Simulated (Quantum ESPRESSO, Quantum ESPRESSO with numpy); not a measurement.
# Zn4SeS3 (ordered alloy, x = 0.25, cubic ordering, run in its primitive cell, cell built by hand): band edges, effective masses and transport

How do electrons and holes move in Zn4SeS3 (ordered alloy, x = 0.25, cubic ordering, run in its primitive cell, cell built by hand)? Find the band edges, their curvature and the transport coefficients against doping.

Calculated with Quantum ESPRESSO 7.5; DFT PBEsol, scalar-relativistic, plane waves, GBRV ultrasoft pseudopotentials.

This is a report of a sequence of runs, with most program output left out.

The structure was built from a prototype and need not be the compound's stable phase.

## 1. Set-up

The structure is cubic, space group P-43m (No. 215). Conventional cell: a = 5.474 Å, b = 5.474 Å, c = 5.474 Å, α = 90.00°, β = 90.00°, γ = 90.00°. Se has 4 Zn at 2.37 Å nearest. Nearest to S lie 4 Zn at 2.37 Å. Zn has 1 Se at 2.37 Å and 3 S at 2.37 Å nearest. Farther neighbours and most contacts between anions are not listed.

## 2. A first look on a coarse mesh

A cheap first run: it tells metal from semiconductor and sets the mesh and the occupations of what follows.

Input file probe.in:

```
 &control
    calculation='scf',
    prefix='x',
    outdir='./tmp',
    pseudo_dir='./pseudo',
    tprnfor=.true.,
    tstress=.true.,
    verbosity='high',
 /
 &system
    ibrav=0,
    nat=8,
    ntyp=3,
    ecutwfc=45.0,
    ecutrho=270.0,
    occupations='smearing',
    smearing='gaussian',
    degauss=0.01,
 /
 &electrons
    conv_thr=1.0d-07,
    mixing_beta=0.7,
    electron_maxstep=100,
 /
ATOMIC_SPECIES
 Se     78.9710  Se.upf
 S      32.0600  S.upf
 Zn     65.3800  Zn.upf
CELL_PARAMETERS angstrom
     5.474500000    0.000000000    0.000000000
     0.000000000    5.474500000    0.000000000
     0.000000000    0.000000000    5.474500000
ATOMIC_POSITIONS crystal
 Se     0.000000000   0.000000000   0.000000000
 S      0.000000000   0.500000000   0.500000000
 S      0.500000000   0.000000000   0.500000000
 S      0.500000000   0.500000000   0.000000000
 Zn     0.250000000   0.250000000   0.250000000
 Zn     0.250000000   0.750000000   0.750000000
 Zn     0.750000000   0.250000000   0.750000000
 Zn     0.750000000   0.750000000   0.250000000
K_POINTS automatic
 4 4 4 0 0 0
```

Launch:

```sh
> OMP_NUM_THREADS=1 mpirun -n 4 pw.x -nk 4 -in probe.in > probe.out
```

The job ended after 30 s (4 MPI ranks of Arm Neoverse V1, shared host; peak memory 0.2 GiB).

A gap read on the k-mesh alone can miss the band edges.

Numbers from this step:

```yaml
free_energy: -26677.3085 eV
energy_per_atom: -3334.6636 eV
volume_per_atom: 20.51 Å³
pressure: -1.838 GPa
gap_on_the_ground_state_mesh: 1.750 eV
```

Force by atom:

| atom | x (eV/Å) | y (eV/Å) | z (eV/Å) | size |
| --- | --- | --- | --- | --- |
| Se1 | 0.000 | 0.000 | 0.000 | 0.000 |
| S2 | 0.000 | 0.000 | 0.000 | 0.000 |
| S3 | 0.000 | 0.000 | 0.000 | 0.000 |
| S4 | 0.000 | 0.000 | 0.000 | 0.000 |
| Zn5 | 0.383 | 0.383 | 0.383 | 0.663 |
| Zn6 | 0.383 | -0.383 | -0.383 | 0.663 |
| Zn7 | -0.383 | 0.383 | -0.383 | 0.663 |
| Zn8 | -0.383 | -0.383 | 0.383 | 0.663 |

The cell starts stretched (-1.8 GPa), and the mesh shows a gap of 1.75 eV.

## 3. Relaxing the structure

Band edges move by tens of meV for each per cent of volume, so cell and ions are relaxed before anything is read from the bands.

relax.in, as its differences from probe.in of step 2:

```diff
@@ -1,3 +1,3 @@
  &control
-    calculation='scf',
+    calculation='vc-relax',
     prefix='x',
@@ -7,3 +7,5 @@
     tstress=.true.,
-    verbosity='high',
+    forc_conv_thr=2.0d-05,
+    etot_conv_thr=1.0d-07,
+    nstep=40,
  /
@@ -15,10 +17,14 @@
     ecutrho=270.0,
-    occupations='smearing',
-    smearing='gaussian',
-    degauss=0.01,
+    occupations='fixed',
+    nbnd=54,
  /
  &electrons
-    conv_thr=1.0d-07,
+    conv_thr=1.0d-11,
     mixing_beta=0.7,
     electron_maxstep=100,
+ /
+ &ions
+ /
+ &cell
+    press_conv_thr=0.1,
  /
```

Launch:

```sh
> OMP_NUM_THREADS=1 mpirun -n 4 pw.x -nk 4 -in relax.in > relax.out
```

Elapsed: 4.8 min, on 4 MPI ranks; peak memory 0.21 GiB.

Relaxation path:

| step | energy less that of the first step (eV) | largest force (eV/Å) | volume (Å³) |
| --- | --- | --- | --- |
| 1 | 0.0000 | 0.6679 | 164.07 |
| 2 | -0.0483 | 0.5231 | 162.51 |
| 3 | -0.0940 | 0.3036 | 160.43 |
| 4 | -0.1116 | 0.0469 | 158.49 |
| 5 | -0.1122 | 0.0301 | 158.72 |
| 6 | -0.1126 | 0.0135 | 158.98 |
| 7 | -0.1127 | 0.0001 | 159.19 |
| 8 | -0.1127 | 0.0001 | 159.19 |
| 9 | -0.1024 | 0.0001 | 159.19 |

| conventional cell, symmetrised | before | after | change |
| --- | --- | --- | --- |
| a (Å) | 5.474 | 5.420 | -1.0 % |
| b (Å) | 5.474 | 5.420 | -1.0 % |
| c (Å) | 5.474 | 5.420 | -1.0 % |
| volume (Å³/atom) | 20.51 | 19.90 | -3.0 % |

The atoms that moved most (Å, as changes of fractional coordinates times the final cell):

| atom | dx | dy | dz | length |
| --- | --- | --- | --- | --- |
| Zn7 | -0.036 | 0.036 | -0.036 | 0.062 |
| Zn8 | -0.036 | -0.036 | 0.036 | 0.062 |
| Zn6 | 0.036 | -0.036 | -0.036 | 0.062 |
| Zn5 | 0.036 | 0.036 | 0.036 | 0.062 |

This step gave:

* free energy: -26677.4110 eV
* energy per atom: -3334.6764 eV
* volume per atom: 19.90 Å³
* pressure: 0.042 GPa
* gap on the ground-state mesh: 1.800 eV

The relaxation ends with a largest force of 7.8e-5 eV/Å.

## 4. Ground state

The self-consistent density of the unstrained cell, on which its band runs build.

Input file scf.in:

```
 &control
    calculation='scf',
    prefix='x',
    outdir='./tmp',
    pseudo_dir='./pseudo',
    tprnfor=.true.,
    tstress=.true.,
 /
 &system
    ibrav=0,
    nat=8,
    ntyp=3,
    ecutwfc=45.0,
    ecutrho=270.0,
    occupations='fixed',
    nbnd=54,
 /
 &electrons
    conv_thr=1.0d-12,
    mixing_beta=0.7,
    electron_maxstep=100,
 /
ATOMIC_SPECIES
 Se     78.9710  Se.upf
 S      32.0600  S.upf
 Zn     65.3800  Zn.upf
CELL_PARAMETERS angstrom
     5.419668056    0.000000000    0.000000000
     0.000000000    5.419668056    0.000000000
     0.000000000    0.000000000    5.419668056
ATOMIC_POSITIONS crystal
 Se     0.000000000   0.000000000   0.000000000
 S      0.000000000   0.500000000   0.500000000
 S      0.500000000   0.000000000   0.500000000
 S      0.500000000   0.500000000   0.000000000
 Zn     0.256587830   0.256587830   0.256587830
 Zn     0.256587830   0.743412170   0.743412170
 Zn     0.743412170   0.256587830   0.743412170
 Zn     0.743412170   0.743412170   0.256587830
K_POINTS automatic
 4 4 4 0 0 0
```

Launch:

```sh
> OMP_NUM_THREADS=1 mpirun -n 4 pw.x -nk 4 -in scf.in > scf.out
```

Elapsed: 48 s, on 4 MPI ranks; peak memory 0.18 GiB.

This step gave:

- pressure: 0.04100 GPa

At this level the gap is 1.80 eV on the k-mesh of the self-consistent run, which can miss the band edges.

## 5. Band mesh and path

A mesh of 10×10×10 points at fixed density shows where the extrema lie and feeds the interpolation.

nscf.in, as its differences from scf.in of step 4:

```diff
@@ -1,3 +1,4 @@
  &control
-    calculation='scf',
+  verbosity = 'high'
+    calculation='nscf',
     prefix='x',
@@ -5,6 +6,5 @@
     pseudo_dir='./pseudo',
-    tprnfor=.true.,
-    tstress=.true.,
  /
  &system
+  nbnd = 66
     ibrav=0,
@@ -15,5 +15,6 @@
     occupations='fixed',
-    nbnd=54,
  /
  &electrons
+  diago_full_acc = .true.
+  diago_thr_init = 1.0d-9
     conv_thr=1.0d-12,
@@ -40,2 +41,2 @@
 K_POINTS automatic
- 4 4 4 0 0 0
+ 10 10 10 0 0 0
```

Launch:

```sh
> OMP_NUM_THREADS=1 mpirun -n 4 pw.x -nk 4 -in nscf.in > nscf.out
```

The job ended after 2.1 min (4 MPI ranks; peak memory 0.12 GiB; 8.5 min of CPU time).

This step gave:

| Quantity | Value |
| --- | --- |
| gap on the band mesh | 1.800 eV |

## 6. Bands along a path

The levels are followed along a path through the zone.

A path through the symmetry points, for the eye.

bands.in, as its differences from nscf.in of step 5:

```diff
@@ -2,3 +2,3 @@
   verbosity = 'high'
-    calculation='nscf',
+    calculation='bands',
     prefix='x',
@@ -40,3 +40,12 @@
  Zn     0.743412170   0.743412170   0.256587830
-K_POINTS automatic
- 10 10 10 0 0 0
+K_POINTS crystal
+ 50
+   0.000000000  0.000000000  0.000000000 1
+   0.000000000  0.062500000  0.000000000 1
+   0.000000000  0.125000000  0.000000000 1
+   0.000000000  0.187500000  0.000000000 1
+   0.000000000  0.250000000  0.000000000 1
+   0.000000000  0.312500000  0.000000000 1
+   0.000000000  0.375000000  0.000000000 1
+   0.000000000  0.437500000  0.000000000 1
+      [... 42 more points cut here ...]
```

Launch:

```sh
> OMP_NUM_THREADS=1 mpirun -n 4 pw.x -nk 4 -in bands.in > bands.out
```

The job ended after 2 min (4 MPI ranks; peak memory 0.12 GiB; 7.9 min of CPU time).

The electronic bands at the labelled points (eV, zero at the Fermi or highest occupied level of the dense run; v1 is the highest filled band, c1 the lowest empty one):

| point | v4 | v3 | v2 | v1 | c1 | c2 | c3 | c4 |
| --- | --- | --- | --- | --- | --- | --- | --- | --- |
| Γ | -2.27 | 0.00 | 0.00 | 0.00 | 1.80 | 2.85 | 3.17 | 3.17 |
| halfway | -2.08 | -1.16 | -0.44 | -0.44 | 2.99 | 3.39 | 3.89 | 4.03 |
| X | -1.51 | -1.51 | -1.15 | -1.15 | 4.01 | 4.15 | 4.34 | 4.45 |
| halfway | -1.88 | -1.70 | -1.04 | -0.86 | 4.46 | 4.53 | 4.99 | 5.05 |
| M | -1.24 | -1.10 | -0.80 | -0.80 | 4.48 | 4.48 | 4.72 | 4.73 |
| halfway | -1.94 | -1.89 | -0.92 | -0.21 | 3.42 | 3.84 | 4.23 | 4.37 |
| Γ | -2.27 | 0.00 | 0.00 | 0.00 | 1.80 | 2.85 | 3.17 | 3.17 |
| halfway | -1.69 | -1.69 | -0.48 | -0.48 | 3.18 | 3.97 | 4.06 | 4.06 |
| R | -1.07 | -0.65 | -0.65 | -0.65 | 2.95 | 2.95 | 2.95 | 3.21 |
| halfway | -1.33 | -1.23 | -1.12 | -0.93 | 3.76 | 3.90 | 4.59 | 4.72 |
| X | -1.51 | -1.51 | -1.15 | -1.15 | 4.01 | 4.15 | 4.34 | 4.45 |
| jump to R | -1.07 | -0.65 | -0.65 | -0.65 | 2.95 | 2.95 | 2.95 | 3.21 |
| halfway | -1.21 | -1.08 | -0.76 | -0.76 | 3.74 | 3.74 | 3.76 | 4.04 |
| M | -1.24 | -1.10 | -0.80 | -0.80 | 4.48 | 4.48 | 4.72 | 4.73 |

On this path the gap is direct, 1.80 eV, with the valence top at Γ and the conduction bottom at Γ.

## 7. Curvature at the band edges

Central differences along 13 directions give the curvature at each extremum. Two step lengths are used, which the caption names.

Edit bands.in of step 6 so:

```diff
@@ -41,11 +41,11 @@
 K_POINTS crystal
- 50
+ 106
    0.000000000  0.000000000  0.000000000 1
-   0.000000000  0.062500000  0.000000000 1
-   0.000000000  0.125000000  0.000000000 1
-   0.000000000  0.187500000  0.000000000 1
-   0.000000000  0.250000000  0.000000000 1
-   0.000000000  0.312500000  0.000000000 1
-   0.000000000  0.375000000  0.000000000 1
-   0.000000000  0.437500000  0.000000000 1
-      [... 42 more points cut here ...]
+   0.006900536  0.000000000  0.000000000 1
+   0.000000000  0.006900536  0.000000000 1
+   0.000000000  0.000000000  0.006900536 1
+   0.004879416  0.004879416  0.000000000 1
+   0.004879416 -0.004879416  0.000000000 1
+   0.004879416  0.000000000  0.004879416 1
+   0.004879416  0.000000000 -0.004879416 1
+      [... 98 more points cut here ...]
```

Wall time 3.8 min (4 MPI ranks); peak memory 0.12 GiB; 15 min of CPU time.

Numbers from this step:

| Item | Value |
| --- | --- |
| gap | 1.800 eV |
| least direct gap at the extrema | 1.800 eV |

Principal masses from central differences at 0.008 and 0.03 1/Å; none where several bands meet, where no mass tensor could be fitted or where the gap at the point is too small for a parabola; 0.04 and 0.08 1/Å away from Γ, extrapolated to zero step, since the plane-wave count jumps with k. Band extrema:

| band | point | k1 | k2 | k3 | valleys in the zone | degeneracy | E - E_VBM (eV) | direct gap there (eV) | m1 (m_e) | m2 (m_e) | m3 (m_e) | DOS mass of one valley (m_e) | conductivity mass (m_e) | non-parabolicity (1/eV) |
| --- | --- | --- | --- | --- | --- | --- | --- | --- | --- | --- | --- | --- | --- | --- |
| conduction | Γ | 0 | 0 | 0 | 1 | 1 | 1.8 | 1.8 | 0.151 | 0.151 | 0.151 | 0.151 | 0.151 | - |
| valence | Γ | 0 | 0 | 0 | 1 | 3 | 0 | 1.8 | - | - | - | - | - | - |

Cartesian directions of the cell. Directional masses, by row:

| band | point | branch from the edge | offset from the edge (eV) | m along 100 (m_e) | m along 010 (m_e) | m along 001 (m_e) | m along 110 (m_e) | m along 101 (m_e) | m along 011 (m_e) | m along 111 (m_e) |
| --- | --- | --- | --- | --- | --- | --- | --- | --- | --- | --- |
| conduction | Γ | 1 | 0 | 0.151 | 0.151 | 0.151 | 0.151 | 0.151 | 0.151 | 0.151 |
| valence | Γ | 1 | 0 | 0.638 | 0.638 | 0.638 | 3.28 | 3.28 | 3.28 | 1.38 |
| valence | Γ | 2 | 0 | 0.638 | 0.638 | 0.638 | 0.637 | 0.637 | 0.637 | 1.38 |
| valence | Γ | 3 | 0 | 0.157 | 0.157 | 0.157 | 0.131 | 0.131 | 0.131 | 0.124 |

The band alignment (eV, zero at the valence-band maximum):

|  | energy (eV) |
| --- | --- |
| conduction Γ | 1.80 |
| valence Γ | 0.00 |
| valence Γ | 0.00 |
| valence Γ | 0.00 |

The refined gap is 1.800 eV, within a few meV of the value on the ground-state mesh. The valence top is threefold here, which spin–orbit coupling would split.

## 8. Transport from the interpolated bands

The bands are interpolated by star functions and summed on a fine mesh. With rigid bands and one relaxation time τ, the Seebeck coefficient is free of τ and the conductivities scale with it.

This step: DFT PBEsol, scalar-relativistic, plane waves, GBRV ultrasoft pseudopotentials (Quantum ESPRESSO with numpy post-processing).

This step gave:

* hole density-of-states mass at 300 K: 1.77 m_e, all valleys
* electron density-of-states mass at 300 K: 0.157 m_e, all valleys; rough where light
* gap used: 1.800 eV

Rigid bands, constant relaxation time; rows that the mesh does not resolve are left out; x, y and z agree. Transport, by row, the first 40 of 44 rows:

| T (K) | doping (cm^-3, + holes) | mu - E_VBM (eV) | S x (uV/K) | sigma/tau x (1/(Ω m s)) | kappa_e/tau x (W/(m K s)) | S² sigma/tau x (W/(m K² s)) | R_H, B along z (cm³/C) | Lorenz number (1e-8 V²/K²) | conductivity mass (m_e) | minority/majority carriers | mean S with tau ~ 1/DOS (uV/K) |
| --- | --- | --- | --- | --- | --- | --- | --- | --- | --- | --- | --- |
| 300 | -1.00e21 | 2.944 | -17.9 | 5.73e19 | 4.41e14 | 1.84e10 | -0.00549 | 2.57 | 0.492 | 2.00e-51 | 20.9 |
| 300 | -3.00e20 | 2.495 | -16.6 | 2.55e19 | 1.87e14 | 7.04e9 | -0.0203 | 2.44 | 0.331 | 2.40e-43 | 1.9 |
| 300 | -1.00e20 | 2.199 | -25.5 | 1.15e19 | 8.32e13 | 7.49e9 | -0.0622 | 2.41 | 0.245 | 6.60e-38 | -9.3 |
| 300 | -3.00e19 | 2 | -51.6 | 4.27e18 | 2.99e13 | 1.13e10 | -0.209 | 2.34 | 0.198 | 5.00e-34 | -29.6 |
| 300 | -1.00e18 | 1.793 | -257.5 | 1.70e17 | 9.70e11 | 1.13e10 | -6.27 | 1.9 | 0.166 | 4.40e-29 | -213.6 |
| 300 | -1.00e17 | 1.729 | -451 | 1.72e16 | 9.53e10 | 3.50e9 | -62.5 | 1.85 | 0.164 | 5.30e-27 | -404.6 |
| 300 | 1.00e17 | 0.1649 | 790.3 | 3.79e15 | 2.14e10 | 2.37e9 | 72.7 | 1.88 | 0.743 | 5.40e-27 | 722.5 |
| 300 | 1.00e18 | 0.1052 | 592.1 | 3.79e16 | 2.14e11 | 1.33e10 | 7.27 | 1.88 | 0.744 | 5.40e-29 | 524.5 |
| 300 | 3.00e18 | 0.0766 | 497.7 | 1.14e17 | 6.42e11 | 2.81e10 | 2.42 | 1.88 | 0.744 | 6.00e-30 | 430.9 |
| 300 | 1.00e19 | 0.0447 | 394.9 | 3.78e17 | 2.14e12 | 5.90e10 | 0.721 | 1.88 | 0.745 | 5.20e-31 | 330.5 |
| 300 | 3.00e19 | 0.0141 | 302.7 | 1.13e18 | 6.42e12 | 1.04e11 | 0.237 | 1.89 | 0.747 | 5.30e-32 | 244.3 |
| 300 | 1.00e20 | -0.0246 | 205.8 | 3.75e18 | 2.18e13 | 1.59e11 | 0.0685 | 1.94 | 0.752 | 3.60e-33 | 160.2 |
| 300 | 3.00e20 | -0.074 | 127.1 | 1.12e19 | 7.02e13 | 1.80e11 | 0.0215 | 2.1 | 0.757 | 1.80e-34 | 90.9 |
| 300 | 1.00e21 | -0.1688 | 65.8 | 3.67e19 | 2.48e14 | 1.59e11 | 0.00613 | 2.25 | 0.769 | 1.30e-36 | 47.4 |
| 600 | -3.00e20 | 2.488 | -31.2 | 2.53e19 | 3.67e14 | 2.47e10 | -0.0204 | 2.41 | 0.334 | 8.30e-22 | 1.6 |
| 600 | -1.00e20 | 2.191 | -52.4 | 1.13e19 | 1.57e14 | 3.10e10 | -0.0626 | 2.32 | 0.25 | 7.90e-19 | -18.3 |
| 600 | -3.00e19 | 1.986 | -99.1 | 4.12e18 | 5.29e13 | 4.05e10 | -0.21 | 2.14 | 0.205 | 1.40e-16 | -59.6 |
| 600 | -1.00e19 | 1.872 | -166.1 | 1.50e18 | 1.77e13 | 4.15e10 | -0.629 | 1.96 | 0.188 | 3.70e-15 | -122.3 |
| 600 | -3.00e18 | 1.787 | -257.8 | 4.68e17 | 5.24e12 | 3.11e10 | -2.1 | 1.87 | 0.181 | 6.50e-14 | -210.5 |
| 600 | -1.00e18 | 1.723 | -348.6 | 1.58e17 | 1.73e12 | 1.92e10 | -6.3 | 1.83 | 0.179 | 6.70e-13 | -299.9 |
| 600 | -1.00e17 | 1.601 | -545.2 | 1.58e16 | 1.73e11 | 4.71e9 | -63 | 1.82 | 0.178 | 7.10e-11 | -495.8 |
| 600 | 1.00e17 | 0.3924 | 882.3 | 3.71e15 | 4.11e10 | 2.89e9 | 65 | 1.85 | 0.76 | 7.20e-11 | 829.6 |
| 600 | 1.00e18 | 0.2733 | 683.9 | 3.71e16 | 4.11e11 | 1.73e10 | 6.5 | 1.85 | 0.76 | 7.20e-13 | 631.3 |
| 600 | 3.00e18 | 0.2163 | 589.3 | 1.11e17 | 1.23e12 | 3.86e10 | 2.17 | 1.85 | 0.76 | 7.90e-14 | 536.8 |
| 600 | 1.00e19 | 0.1535 | 485.8 | 3.70e17 | 4.11e12 | 8.74e10 | 0.649 | 1.85 | 0.761 | 7.10e-15 | 433.6 |
| 600 | 3.00e19 | 0.0952 | 391.9 | 1.11e18 | 1.24e13 | 1.71e11 | 0.216 | 1.86 | 0.761 | 7.60e-16 | 340.7 |
| 600 | 1.00e20 | 0.0275 | 290.5 | 3.70e18 | 4.16e13 | 3.12e11 | 0.0639 | 1.88 | 0.763 | 6.20e-17 | 242.2 |
| 600 | 3.00e20 | -0.0444 | 202.4 | 1.10e19 | 1.28e14 | 4.52e11 | 0.0208 | 1.93 | 0.766 | 5.10e-18 | 159.3 |
| 600 | 1.00e21 | -0.1563 | 117.6 | 3.63e19 | 4.52e14 | 5.02e11 | 0.00594 | 2.08 | 0.777 | 1.80e-19 | 84.3 |
| 900 | -3.00e20 | 2.476 | -47.9 | 2.50e19 | 5.45e14 | 5.73e10 | -0.0205 | 2.42 | 0.338 | 1.80e-14 | 0.3 |
| 900 | -1.00e20 | 2.175 | -78.3 | 1.10e19 | 2.20e14 | 6.72e10 | -0.0631 | 2.23 | 0.257 | 2.60e-12 | -30.4 |
| 900 | -3.00e19 | 1.961 | -139.3 | 3.92e18 | 7.14e13 | 7.61e10 | -0.212 | 2.02 | 0.216 | 1.30e-10 | -89.2 |
| 900 | -1.00e19 | 1.831 | -216.1 | 1.40e18 | 2.40e13 | 6.56e10 | -0.636 | 1.9 | 0.201 | 2.20e-9 | -164.2 |
| 900 | -3.00e18 | 1.72 | -312.6 | 4.33e17 | 7.18e12 | 4.23e10 | -2.12 | 1.84 | 0.195 | 3.00e-8 | -259.4 |
| 900 | -1.00e18 | 1.629 | -405.1 | 1.46e17 | 2.39e12 | 2.39e10 | -6.36 | 1.82 | 0.193 | 2.90e-7 | -351.3 |
| 900 | -1.00e17 | 1.448 | -602.4 | 1.46e16 | 2.40e11 | 5.31e9 | -63.6 | 1.82 | 0.193 | 3.00e-5 | -548.5 |
| 900 | 1.00e17 | 0.641 | 935.4 | 3.64e15 | 6.26e10 | 3.18e9 | 61.2 | 1.91 | 0.774 | 3.00e-5 | 872.3 |
| 900 | 1.00e18 | 0.4623 | 737.3 | 3.64e16 | 6.02e11 | 1.98e10 | 6.13 | 1.84 | 0.775 | 3.00e-7 | 685.7 |
| 900 | 3.00e18 | 0.377 | 642.6 | 1.09e17 | 1.81e12 | 4.51e10 | 2.04 | 1.84 | 0.775 | 3.30e-8 | 591.2 |
| 900 | 1.00e19 | 0.2832 | 539 | 3.64e17 | 6.02e12 | 1.06e11 | 0.612 | 1.84 | 0.775 | 3.00e-9 | 487.7 |

Mean of the diagonal. Table of Seebeck coefficient by p-type doping:

| p-type doping (cm^-3) | 300 K (μV/K) | 600 K (μV/K) | 900 K (μV/K) |
| --- | --- | --- | --- |
| 1.0e17 | 790 | 882 | 935 |
| 1.0e18 | 592 | 684 | 737 |
| 3.0e18 | 498 | 589 | 643 |
| 1.0e19 | 395 | 486 | 539 |
| 3.0e19 | 303 | 392 | 445 |
| 1.0e20 | 206 | 290 | 342 |
| 3.0e20 | 127 | 202 | 251 |
| 1.0e21 | 65.8 | 118 | 159 |

The density of states has structure finer than the step of the table below, so its rows give means over 0.2 eV, whole bins alone (the curve runs from -1.5 to 3.28 eV). Peaks (eV: height): -1.48: 8.11, -1.18: 7.61, -0.76: 8.40.

Density of states against energy, zero at the valence-band maximum; means over each step:

| energy (eV) | density of states (states/eV/cell) |
| --- | --- |
| -1.4 | 6.15 |
| -1.2 | 5.79 |
| -1.0 | 4.00 |
| -0.8 | 6.09 |
| -0.6 | 3.78 |
| -0.4 | 2.63 |
| -0.2 | 1.56 |
| 0.0 | 0.324 |
| 0.2 | 0 |
| 0.4 | 0 |
| 0.6 | 0 |
| 0.8 | 0 |
| 1.0 | 0 |
| 1.2 | 0 |
| 1.4 | 0 |
| 1.6 | 0 |
| 1.8 | 0.00705 |
| 2.0 | 0.0391 |
| 2.2 | 0.0747 |
| 2.4 | 0.119 |
| 2.6 | 0.181 |
| 2.8 | 0.274 |
| 3.0 | 0.704 |

Settings: bands on 10×10×10 points, 416 star functions (5 a point), sums on 70×70×70; no shift of the gap.

The thermal density-of-states mass of electrons, 0.16 mₑ, agrees with 0.15 mₑ from the curvature and the valley count.

## 9. Outcome

```json
{"gap": "1.800 eV, direct", "valence-band maximum": "Γ", "conduction-band minimum": "Γ", "electron masses (mₑ)": "0.151, 0.151, 0.151", "hole masses along [100], from the top branch down (mₑ)": "0.638, 0.638, 0.157", "hole masses along [111], from the top branch down (mₑ)": "1.38, 1.38, 0.124", "Seebeck coefficient at 300 K, p-type 1e19 cm⁻³ (x, y, z)": "395, 395, 395 µV/K"}
```

**Reading.** Zn4SeS3 (ordered alloy, x = 0.25, cubic ordering, run in its primitive cell, cell built by hand) has a direct gap of 1.80 eV at this level, from Γ to Γ, with conductivity masses of 0.15 mₑ (from the curvature) for electrons and 0.74 mₑ (thermal average) for holes. The conduction valley is nearly isotropic. The valence top is 3-fold degenerate, so holes have several branches whose masses depend on direction. Spin–orbit coupling, left out here, would split a branch off, which lowers the hole density of states and the p-type Seebeck coefficient. At 1e20 cm⁻³ and 300 K the power factor over τ is larger for holes, by a factor of 21; equal relaxation times are assumed, which favours heavy bands. In a two-band k·p picture mₑ/m* = 1 + E_P/E_g, which gives a Kane energy of 10 eV: the mass scales with the gap, so a level that opens the gap makes the electrons heavier. Between 1e17 and 1e18 cm⁻³ the Seebeck coefficient of holes falls by 198 µV/K, the (k/e) ln 10 = 198 µV/K a decade of a non-degenerate gas. Semilocal functionals usually give gaps that are too small, and light masses that are too light along with them. Spin–orbit coupling is left out, which can shift and split bands of the heavier elements. One small ordered cell stands for the alloy; a random alloy has other splittings and another bowing.

[Launcher and loader lines and one remark on files are left out of these logs.]

[Logs are printed without paths, hosts, clocks, repeated set-up lines and the standing remarks that a program may print on its own settings, such as how far it seeks lower states.]

[Hosts, paths, dates, database ids (printed as entryN), source tags and the programs' standing remarks are cut or masked in the printed files.]
